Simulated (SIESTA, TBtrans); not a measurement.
# Green-function transport: 7 atomic layers of Si(001) between NiSi2(001) leads (relaxed at zero bias, lead layers held)

Which level of theory is enough for the transmission of 7 atomic layers of Si(001) between NiSi2(001) leads (relaxed at zero bias, lead layers held)? The current runs along the third cell vector; the first and last atoms are layers of the leads.

Program: SIESTA 5.4.2 and TBtrans 5.4.2. Level of theory: PBE, numerical atomic orbitals (DZP), PseudoDojo norm-conserving files converted to PSML; other levels are named step by step, in the first sound run; inputs show where later runs differ. Results are calculated unless marked as measured.

### Step 1. The starting structure

The cell holds 45 atoms: 12 Ni and 33 Si. Its edges and angles: a = 3.847 Å, b = 3.847 Å, c = 43.805 Å, α = 90.0°, β = 90.0°, γ = 90.0°. Regions: left electrode layer, 12 atoms (4 Ni and 8 Si); scattering region, 21 atoms (4 Ni and 17 Si); right electrode layer, 12 atoms (4 Ni and 8 Si). The structure's axis is c.

### Step 2. Relaxation with the leads held

Contact distances set the coupling to the leads, so they are relaxed before any transport step; the lead layers are held so that they stay copies of the electrode cell.

File RELAX.fdf:

```
SystemLabel RELAX
NumberOfAtoms 45
NumberOfSpecies 2
%block ChemicalSpeciesLabel
  1 28 Ni
  2 14 Si
%endblock ChemicalSpeciesLabel
LatticeConstant 1.0 Ang
%block LatticeVectors
  3.846661 0.000000 0.000000
  0.000000 3.846661 0.000000
  0.000000 0.000000 43.805500
%endblock LatticeVectors
AtomicCoordinatesFormat Ang
%block AtomicCoordinatesAndAtomicSpecies
  0.000000 0.000000 0.680000 1
  1.923330 0.000000 2.040000 2
  0.000000 1.923330 2.040000 2
  1.923330 1.923330 3.400000 1
  1.923330 0.000000 4.760000 2
  0.000000 1.923330 4.760000 2
  0.000000 0.000000 6.120000 1
  1.923330 0.000000 7.480000 2
  0.000000 1.923330 7.480000 2
  1.923330 1.923330 8.840000 1
  1.923330 0.000000 10.200000 2
  0.000000 1.923330 10.200000 2
  0.000000 0.000000 11.560000 1
  1.923330 0.000000 12.920000 2
  0.000000 1.923330 12.920000 2
  1.923330 1.923330 14.280000 1
  1.923330 0.000000 15.640000 2
  0.000000 1.923330 15.640000 2
  0.000000 0.000000 17.100000 2
  1.923330 0.000000 18.474250 2
  1.923330 1.923330 19.848500 2
  0.000000 1.923330 21.222750 2
  0.000000 0.000000 22.597000 2
  1.923330 0.000000 23.971250 2
  1.923330 1.923330 25.345500 2
  1.923330 0.000000 26.805500 2
  0.000000 1.923330 26.805500 2
  0.000000 0.000000 28.165500 1
  1.923330 0.000000 29.525500 2
  0.000000 1.923330 29.525500 2
  1.923330 1.923330 30.885500 1
  1.923330 0.000000 32.245500 2
  0.000000 1.923330 32.245500 2
  0.000000 0.000000 33.605500 1
  1.923330 0.000000 34.965500 2
  0.000000 1.923330 34.965500 2
  1.923330 1.923330 36.325500 1
  1.923330 0.000000 37.685500 2
  0.000000 1.923330 37.685500 2
  0.000000 0.000000 39.045500 1
  1.923330 0.000000 40.405500 2
  0.000000 1.923330 40.405500 2
  1.923330 1.923330 41.765500 1
  1.923330 0.000000 43.125500 2
  0.000000 1.923330 43.125500 2
%endblock AtomicCoordinatesAndAtomicSpecies
XC.Functional GGA
XC.Authors PBE
PAO.BasisSize DZP
PAO.EnergyShift 0.01 Ry
PAO.SplitNorm 0.15
Mesh.Cutoff 200 Ry
ElectronicTemperature 1200 K
Spin non-polarized
MaxSCFIterations 100
SCF.MustConverge false
SCF.DM.Tolerance 0.001
SCF.H.Tolerance 0.01 eV
SCF.Mixer.Method Pulay
SCF.Mixer.Weight 0.1
SCF.Mixer.History 8
WriteMullikenPop 1
%block kgrid.MonkhorstPack
  4 0 0 0.0
  0 4 0 0.0
  0 0 1 0.0
%endblock kgrid.MonkhorstPack
Diag.ParallelOverK true
MD.TypeOfRun Broyden
MD.Steps 14
MD.MaxForceTol 0.1 eV/Ang
MD.MaxDispl 0.15 Ang
Geometry.Must.Converge false
WriteForces true
WriteMDXmol true
%block Geometry.Constraints
  atom [1 -- 12]
  atom [34 -- 45]
%endblock Geometry.Constraints
```

Run with:

```
$ OMP_NUM_THREADS=1 mpirun -n 4 siesta RELAX.fdf > relax.out
```

Log:

```text
[set-up: chosen lines alone; mixer, timer, moment and ruler lines and repeats of a warning are left out throughout]
                           *  WELCOME TO SIESTA  *
reinit: Reading from file RELAX.fdf
reinit: System Label: RELAX
Semicore shell(s) with  8 electrons included in the valence for Ni
%block PAO.Basis                 # Define Basis set
# WARNING: This information might be incomplete!
Ni                    5                    # Species label, number of l-shells
 n=3   0   1                         # n, l, Nzeta
   2.208
   1.000
 n=4   0   2                         # n, l, Nzeta
   6.167      4.453
   1.000      1.000
 n=3   1   1                         # n, l, Nzeta
   2.442
   1.000
 n=4   1   1                         # n, l, Nzeta
   6.167
   1.000
 n=3   2   2                         # n, l, Nzeta
   3.774      2.322
   1.000      1.000
Si                    2                    # Species label, number of l-shells
 n=3   0   2                         # n, l, Nzeta
   5.392      3.847
   1.000      1.000
 n=3   1   2 P   1                   # n, l, Nzeta, Polarization, NzetaPol
   6.844      4.952
   1.000      1.000
%endblock PAO.Basis
siesta: System type = bulk
initatomlists: Number of atoms, orbitals, and projectors:     45   657   810
redata: Spin configuration                          = none
redata: Mesh Cutoff                                 =   200.0000 Ry
redata: Max. number of SCF Iter                     =      100
Total number of electrons:   348.000000
siesta: k-grid: Number of k-points = 11
  [ 1 -- 12 ]
  [ 34 -- 45 ]
                        Begin Broyden opt. move =      0
Attempting to read DM from file... Failed...
InitMesh: MESH = 36 x 36 x 384 = 497664
InitMesh: Mesh cutoff (required, used) =   200.000   212.377 Ry
[...]
iscf     Eharris(eV)        E_KS(eV)     FreeEng(eV)     dDmax    Ef(eV) dHmax(eV)
   scf:    1   -56014.551328   -57776.328991   -57776.856152  1.718479 -2.758488161.817857
   scf:    2   351929.936311    74509.751850    74509.192362  2.454556 -5.562486**********
   scf:    3   -59044.178254   -56422.752198   -56423.366477  2.829801 -3.993312274.503452
   scf:    4   -58459.594875   -58543.026880   -58543.454986  0.620605 -3.735355 26.448218
   scf:    5   -58561.454058   -58574.466484   -58574.873488  0.098096 -3.724053 14.306860
   scf:    6   -58579.206736   -58579.045731   -58579.428049  0.034579 -3.783423  1.829330
   scf:    7   -58578.865642   -58579.191386   -58579.570087  0.016532 -3.799930  4.207729
   scf:    8   -58579.369863   -58579.441751   -58579.819795  0.004899 -3.800934  1.428173
   scf:    9   -58579.731923   -58579.599421   -58579.978476  0.014438 -3.811604  0.632634
   scf:   10   -58579.845853   -58579.725357   -58580.106483  0.016676 -3.816839  0.424689
   scf:   11   -58579.984052   -58579.862089   -58580.247050  0.029399 -3.824294  0.321734
   scf:   12   -58579.897318   -58579.881532   -58580.267777  0.008422 -3.825816  0.258010
[... 52 or more further cycles, with the geometry moves between them ...]
   scf:   14   -58580.139478   -58580.139486   -58580.535651  0.000016 -3.833004  0.005463
SCF Convergence by DM+H criterion
max |DM_out - DM_in|         :     0.0000163632
max |H_out - H_in|      (eV) :     0.0054630717
SCF cycle converged after 14 iterations
[...]
siesta: E_KS(eV) =           -58580.1395
[...]
Max    0.125407    constrained
[...]
Begin Broyden opt. move =      4
[...]
InitMesh: MESH = 36 x 36 x 384 = 497664
InitMesh: Mesh cutoff (required, used) =   200.000   212.377 Ry
[...]
iscf     Eharris(eV)        E_KS(eV)     FreeEng(eV)     dDmax    Ef(eV) dHmax(eV)
   scf:    1   -58573.430376   -58577.914359   -58578.317086  0.011544 -3.834274 10.302039
   scf:    2   330134.398463    70830.790536    70830.158335  2.735944 -4.535680**********
   scf:    3   -58729.578010   -58579.206306   -58579.620147  2.741416 -3.842172  6.362918
   scf:    4   -58579.379301   -58579.712035   -58580.113573  0.010788 -3.835621  5.146818
   scf:    5   -58579.928203   -58579.925072   -58580.325211  0.003672 -3.834963  3.500295
   scf:    6   -58580.174284   -58580.071563   -58580.469884  0.001886 -3.834348  1.940466
   scf:    7   -58580.118298   -58580.097120   -58580.495145  0.000893 -3.834202  1.588647
   scf:    8   -58580.125388   -58580.111986   -58580.509677  0.000373 -3.833981  1.297442
   scf:    9   -58580.149736   -58580.141772   -58580.538186  0.001358 -3.833211  0.162868
   scf:   10   -58580.140371   -58580.142096   -58580.538118  0.000438 -3.833007  0.179845
   scf:   11   -58580.142267   -58580.142469   -58580.538676  0.000203 -3.833158  0.005032
SCF Convergence by DM+H criterion
max |DM_out - DM_in|         :     0.0002026770
max |H_out - H_in|      (eV) :     0.0050323296
SCF cycle converged after 11 iterations
[...]
siesta: E_KS(eV) =           -58580.1425
[...]
Max    0.099819    constrained
[...]
outcoor: Relaxed atomic coordinates (Ang):
[...]
siesta: Final energy (eV):
siesta:  Band Struct. =   -9772.888022
siesta:       Kinetic =   27218.716820
siesta:       Hartree =   88446.141737
siesta:         Edftu =       0.000000
siesta:       Eso     =       0.000000
siesta:    Ext. field =       0.000000
siesta:         Exch. =   -7875.204380
siesta:         Corr. =    -544.642393
siesta:     Bulk bias =       0.000000
siesta:   Exch.-corr. =   -8419.846773
siesta:  Ion-electron = -205133.975773
siesta:       Ion-ion =   39308.821519
siesta:       Ekinion =       0.000000
siesta: D3 dispersion =       0.000000
siesta:         Total =  -58580.142469
siesta:         Fermi =      -3.833158
[...]
WARNING: BASIS_ENTHALPY and BASIS_HARRIS_ENTHALPY files are deprecated. They will be removed in future releases.
[...]
Job completed
Job completed
```

Wall time 6 min (4 MPI ranks of Arm Neoverse V2, shared host); peak memory 1.6 GiB.

Relaxation path:

| step | energy less that of the first step (eV) |
| --- | --- |
| 1 | 0.0000 |
| 2 | -0.0899 |
| 3 | -0.2222 |
| 4 | -0.2448 |

The atoms that moved most (Å):

```csv
atom,dx,dy,dz,length
Si26,0.000,0.000,0.132,0.132
Si17,0.000,0.000,-0.132,0.132
Si20,0.000,0.000,0.060,0.060
Si24,0.000,0.000,-0.060,0.060
Si18,0.000,0.000,0.049,0.049
Si27,0.000,0.000,-0.049,0.049
Si19,0.000,0.000,0.038,0.038
Si25,0.000,0.000,-0.038,0.038
```

This step gave:

```
free energy                            : -58580.5387 eV
Fermi energy                           : -3.833 eV
orbitals                               : 657
largest force component on a free atom : 0.09982 eV/Å
geometry steps                         : 5
```

The path lists 4 of the run's 5 geometries; the energy of the last one is missing from the table. From the first geometry to the last the energy changes by -0.248 eV.

### Step 3. The electrode

This step: PBE, numerical atomic orbitals (DZP), PseudoDojo norm-conserving files converted to PSML; periodic bulk run (SIESTA 5.4.2).

System of this step: principal layer of the lead. The cell holds 12 atoms: 4 Ni and 8 Si. Its edges and angles: a = 3.847 Å, b = 3.847 Å, c = 10.880 Å, α = 90.0°, β = 90.0°, γ = 90.0°. The structure's axis is c.

First the electrode alone: a periodic run of one principal layer, saved for the self-energies. Its Fermi level is the reference for all that follows.

File ELEC.fdf:

```
SystemLabel ELEC
NumberOfAtoms 12
NumberOfSpecies 2
%block ChemicalSpeciesLabel
  1 28 Ni
  2 14 Si
%endblock ChemicalSpeciesLabel
LatticeConstant 1.0 Ang
%block LatticeVectors
  3.846661 0.000000 0.000000
  0.000000 3.846661 0.000000
  0.000000 0.000000 10.880000
%endblock LatticeVectors
AtomicCoordinatesFormat Ang
%block AtomicCoordinatesAndAtomicSpecies
  0.000000 0.000000 0.680000 1
  1.923330 0.000000 2.040000 2
  0.000000 1.923330 2.040000 2
  1.923330 1.923330 3.400000 1
  1.923330 0.000000 4.760000 2
  0.000000 1.923330 4.760000 2
  0.000000 0.000000 6.120000 1
  1.923330 0.000000 7.480000 2
  0.000000 1.923330 7.480000 2
  1.923330 1.923330 8.840000 1
  1.923330 0.000000 10.200000 2
  0.000000 1.923330 10.200000 2
%endblock AtomicCoordinatesAndAtomicSpecies
XC.Functional GGA
XC.Authors PBE
PAO.BasisSize DZP
PAO.EnergyShift 0.01 Ry
PAO.SplitNorm 0.15
Mesh.Cutoff 300 Ry
ElectronicTemperature 300 K
Spin non-polarized
MaxSCFIterations 200
SCF.MustConverge true
SCF.DM.Tolerance 0.0001
SCF.H.Tolerance 0.001 eV
SCF.Mixer.Method Pulay
SCF.Mixer.Weight 0.05
SCF.Mixer.History 10
WriteMullikenPop 1
%block kgrid.MonkhorstPack
  8 0 0 0.0
  0 8 0 0.0
  0 0 10 0.0
%endblock kgrid.MonkhorstPack
Diag.ParallelOverK true
TS.HS.Save true
TS.DE.Save true
```

Run with:

```
$ OMP_NUM_THREADS=1 mpirun -n 4 siesta ELEC.fdf > periodic.lead.out
```

Log:

```text
[set-up: chosen lines alone; mixer, timer, moment and ruler lines and repeats of a warning are left out throughout]
                           *  WELCOME TO SIESTA  *
reinit: Reading from file ELEC.fdf
reinit: System Label: ELEC
Semicore shell(s) with  8 electrons included in the valence for Ni
%block PAO.Basis                 # Define Basis set
# WARNING: This information might be incomplete!
Ni                    5                    # Species label, number of l-shells
 n=3   0   1                         # n, l, Nzeta
   2.208
   1.000
 n=4   0   2                         # n, l, Nzeta
   6.167      4.453
   1.000      1.000
 n=3   1   1                         # n, l, Nzeta
   2.442
   1.000
 n=4   1   1                         # n, l, Nzeta
   6.167
   1.000
 n=3   2   2                         # n, l, Nzeta
   3.774      2.322
   1.000      1.000
Si                    2                    # Species label, number of l-shells
 n=3   0   2                         # n, l, Nzeta
   5.392      3.847
   1.000      1.000
 n=3   1   2 P   1                   # n, l, Nzeta, Polarization, NzetaPol
   6.844      4.952
   1.000      1.000
%endblock PAO.Basis
siesta: System type = bulk
initatomlists: Number of atoms, orbitals, and projectors:     12   180   216
redata: Spin configuration                          = none
redata: Mesh Cutoff                                 =   300.0000 Ry
redata: Max. number of SCF Iter                     =      200
Total number of electrons:   104.000000
siesta: k-grid: Number of k-points = 360
Attempting to read DM from file... Failed...
InitMesh: MESH = 48 x 48 x 120 = 276480
InitMesh: Mesh cutoff (required, used) =   300.000   336.207 Ry
[...]
iscf     Eharris(eV)        E_KS(eV)     FreeEng(eV)     dDmax    Ef(eV) dHmax(eV)
   scf:    1   -18776.787961   -19062.404570   -19062.408566  1.594863 -2.193035 38.087228
   scf:    2   -19206.601953   -19144.824818   -19144.829994  0.200160 -2.546820 21.699972
   scf:    3   -19192.461924   -19181.988329   -19181.996580  0.188252 -3.580093  2.676220
   scf:    4   -19171.288802   -19179.155459   -19179.161689  0.094668 -3.903076  6.006114
   scf:    5   -19183.949341   -19182.151207   -19182.159273  0.053132 -3.775072  2.206729
   scf:    6   -19182.111905   -19182.498151   -19182.507040  0.020708 -3.658124  0.939340
   scf:    7   -19181.458548   -19182.270516   -19182.278719  0.018100 -3.761577  1.890359
   scf:    8   -19182.614906   -19182.573934   -19182.582478  0.012576 -3.691034  0.006246
   scf:    9   -19182.572880   -19182.573544   -19182.582098  0.000415 -3.688796  0.067383
   scf:   10   -19182.573803   -19182.573921   -19182.582462  0.000557 -3.691903  0.015066
mix: Pulay -- inversion failed, > SVD [rank/size] 5 / 9
   scf:   11   -19182.573930   -19182.573937   -19182.582481  0.000116 -3.691266  0.002415
   scf:   12   -19182.573934   -19182.573937   -19182.582480  0.000044 -3.691519  0.004397
   scf:   13   -19182.573937   -19182.573938   -19182.582481  0.000032 -3.691347  0.000282
SCF Convergence by DM+H criterion
max |DM_out - DM_in|         :     0.0000316337
max |H_out - H_in|      (eV) :     0.0002824693
SCF cycle converged after 13 iterations
[...]
siesta: E_KS(eV) =           -19182.5739
[...]
Max    0.000005    constrained
[...]
siesta: Final energy (eV):
siesta:  Band Struct. =   -3128.736290
siesta:       Kinetic =    8946.082730
siesta:       Hartree =    7854.709897
siesta:         Edftu =       0.000000
siesta:       Eso     =       0.000000
siesta:    Ext. field =       0.000000
siesta:         Exch. =   -2513.756428
siesta:         Corr. =    -165.697235
siesta:     Bulk bias =       0.000000
siesta:   Exch.-corr. =   -2679.453663
siesta:  Ion-electron =  -25000.911896
siesta:       Ion-ion =   -8303.001007
siesta:       Ekinion =       0.000000
siesta: D3 dispersion =       0.000000
siesta:         Total =  -19182.573938
siesta:         Fermi =      -3.691347
[...]
WARNING: BASIS_ENTHALPY and BASIS_HARRIS_ENTHALPY files are deprecated. They will be removed in future releases.
[...]
Mulliken Atomic Populations:
Atom #   charge [q] valence [e]  Species
     1     0.340404   17.659596  Ni
     2    -0.170202    4.170202  Si
     3    -0.170202    4.170202  Si
     4     0.340404   17.659596  Ni
     5    -0.170202    4.170202  Si
     6    -0.170202    4.170202  Si
     7     0.340404   17.659596  Ni
     8    -0.170202    4.170202  Si
     9    -0.170202    4.170202  Si
    10     0.340404   17.659596  Ni
    11    -0.170202    4.170202  Si
    12    -0.170202    4.170202  Si
--------------------
 Total     0.000000
[...]
Job completed
Job completed
```

Elapsed: 47 s, on 4 MPI ranks; peak memory 0.95 GiB.

This step gave:

- free energy: -19182.5825 eV
- Fermi energy: -3.691 eV
- orbitals: 180
- largest coupling past the next principal layer: 0 eV

SIESTA lists orbital radii in bohr. The longest on the lead's atoms, 6.84 bohr, is 3.62 Å, so two such orbitals overlap up to 7.24 Å; the nearest atoms of layers two apart are 12.39 Å apart. The projectors of the pseudopotentials let the Hamiltonian reach a little farther than the overlap.

A principal layer may touch only the next one. The stored Hamiltonian has no element past the next layer.

[end of part 1 of 3]

[Logs are printed without paths, hosts, clocks, repeated set-up lines and the standing remarks that a program may print on its own settings, such as how far it seeks lower states.]

[Hosts, paths, dates, database ids (printed as entryN), source tags and the programs' standing remarks are cut or masked in the printed files.]

[The hand estimate by Mott's formula is printed only where it lies within 25 % of the full integral.]
